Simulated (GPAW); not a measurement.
Records of electronic-structure calculations.

## 1T-NiO2 monolayer: simulated STM images

The cell holds 3 atoms: 2 O and 1 Ni. Cell: a = 2.799 Å, b = 2.799 Å, c = 15.937 Å, α = 90.0°, β = 90.0°, γ = 120.0°. Vacuum lies along c.

```xyz
3
Lattice="2.7988 0.0000 0.0000 -1.3994 2.4238 0.0000 0.0000 0.0000 15.9374" Properties=species:S:1:pos:R:3
O     1.3994    0.8079    7.0000
Ni    0.0000    0.0000    7.9687
O     0.0000    1.6159    8.9374
```

```yaml
method: GPAW, PAW setups; slab in vacuum (and 1 further level or step)
program: GPAW 26.7.0
settings_of_one_run: mode pw, cutoff 500 eV, PBE, k mesh (12, 12), fermi-dirac smearing, smearing width 0.05 eV, nbands 160, dipole on, probe 4.8 Å, height 3.5 Å, vac 7 Å, STM (-2, -1, 1.5) V
cost: 3 runs, 4.1 min in all on 1 thread of Arm Neoverse V2, shared host (the runs of this entry)
notes: This run has no spin polarisation, although Ni can carry a moment. The levels nearest the Fermi level on the mesh lie 1.36 eV apart, so the slab is gapped there: the smearing puts the Fermi level inside the gap, and from either face the ionisation energy is the work function plus 0.69 eV. Both are Kohn-Sham levels on the mesh, and semilocal gaps are too small, so the affinity tends to come out too large and the ionisation energy too small. The images are of Tersoff-Hamann type: an s-wave tip, no tip-sample forces, heights closer than in a microscope. The runs had no spin polarisation, so a magnetic state, which thin layers of d-metal atoms can have, wasn’t tested. The layer’s cell and atoms come from the relaxation; spin-orbit coupling and temperature are left out.
work_function_upper_and_lower_face_fermi_level_placed_in_the_gap_by_the_smearing: 7.465 and 7.474 eV
ionisation_energy_from_the_upper_face_highest_filled_level_on_the_mesh: 8.16 eV
electron_affinity_from_the_upper_face_lowest_empty_kohn_sham_level_on_the_mesh: 6.80 eV
dipole_along_the_normal: 3.9e-4 e Å, near the numerical noise
corrugation_at_minus_2_v: 0.222 Å as printed, 0.11 Å or less without short-wave noise
corrugation_at_minus_1_v: 0.232 Å as printed, 0.078 Å or less without short-wave noise
corrugation_at_1p5_v: 0.226 Å as printed, 0.063 Å or less without short-wave noise
```

At -2 V, -1 V and 1.5 V GPAW's map carries short-wave noise, which can't be real at this height: without waves under 1.5 Å it spans 0.11 Å against 0.22 Å printed, 0.078 Å against 0.23 Å printed and 0.063 Å against 0.23 Å printed. The reading below uses the filtered value, which may still be too high. The corrugation at constant current is largest at -2 V, where the tip height varies by 0.11 Å over the cell. Negative sample bias images filled states, positive bias empty ones.

[Logs are printed without paths, hosts, clocks, repeated set-up lines and the standing remarks that a program may print on its own settings, such as how far it seeks lower states.]

[Hosts, paths, dates, database ids (printed as entryN), source tags and the programs' standing remarks are cut or masked in the printed files.]
